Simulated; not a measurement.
# Calculated records

Some values are withheld and marked by numbers in brackets.

## The honeycomb AlN bilayer (AB) under a gate

The cell holds 4 atoms: 2 N and 2 Al. Cell: a = 3.134 Å, b = 3.134 Å, c = 35.934 Å, α = 90.0°, β = 90.0°, γ = 120.0°. Regions: layer 1: honeycomb AlN, 2 atoms (1 N and 1 Al); layer 2: honeycomb AlN, 2 atoms (1 N and 1 Al). Vacuum lies along c.

```xyz
4
Lattice="3.1340 0.0000 0.0000 -1.5670 2.7141 0.0000 0.0000 0.0000 35.9339" Properties=species:S:1:pos:R:3
N     1.5670    0.9047   16.6000
Al    0.0000    1.8094   16.6356
N     0.0000    0.0000   19.3339
Al    1.5670    0.9047   19.2545
```

- method: plane-wave DFT, PBE-D3(BJ), built-in PAW (and 1 further level or step)
- program: unnamed code
- settings of one run: cutoff 420 eV, 54×54×1 k-mesh, Fermi-Dirac occupations, smearing width 0.02585 eV, 2 layers, stack honeycomb AlN bilayer (AB), gates one, above, added electrons 0, PAW set soft 2, distance from the layer to a gate 5 Å
- cost: 12 runs, 12 min in all on 4 threads of Arm Neoverse V1, shared host (the runs of this entry)
- notes: The program’s warnings: xc potential rough in thin density.
- gap with uncharged gates: 2.66 eV
- gate voltage at 10×10¹³ holes per cm²: [1]
- gate voltage at 10×10¹³ electrons per cm²: +7.90 V
- total capacitance near 8×10¹³ holes per cm²: 2.27 µF/cm²

Fill in the bracketed values.

[1] gate voltage at 10×10¹³ holes per cm² (honeycomb AlN bilayer, AB): -8.29 V. Putting 10×10¹³ holes per cm² on the layer takes -8.29 V on the gate; how far the Fermi level moves against the bands is taken for single layers without spin and with an even electron count alone.

[Logs are printed without paths, hosts, clocks, repeated set-up lines and the standing remarks that a program may print on its own settings, such as how far it seeks lower states.]

[Hosts, paths, dates, database ids (printed as entryN), source tags and the programs' standing remarks are cut or masked in the printed files.]

[Maps of the electrostatic potential energy from the program leave out the sawtooth potential of an applied field or a dipole correction, so their vacuum need not be flat; planar profiles and work functions include it.]
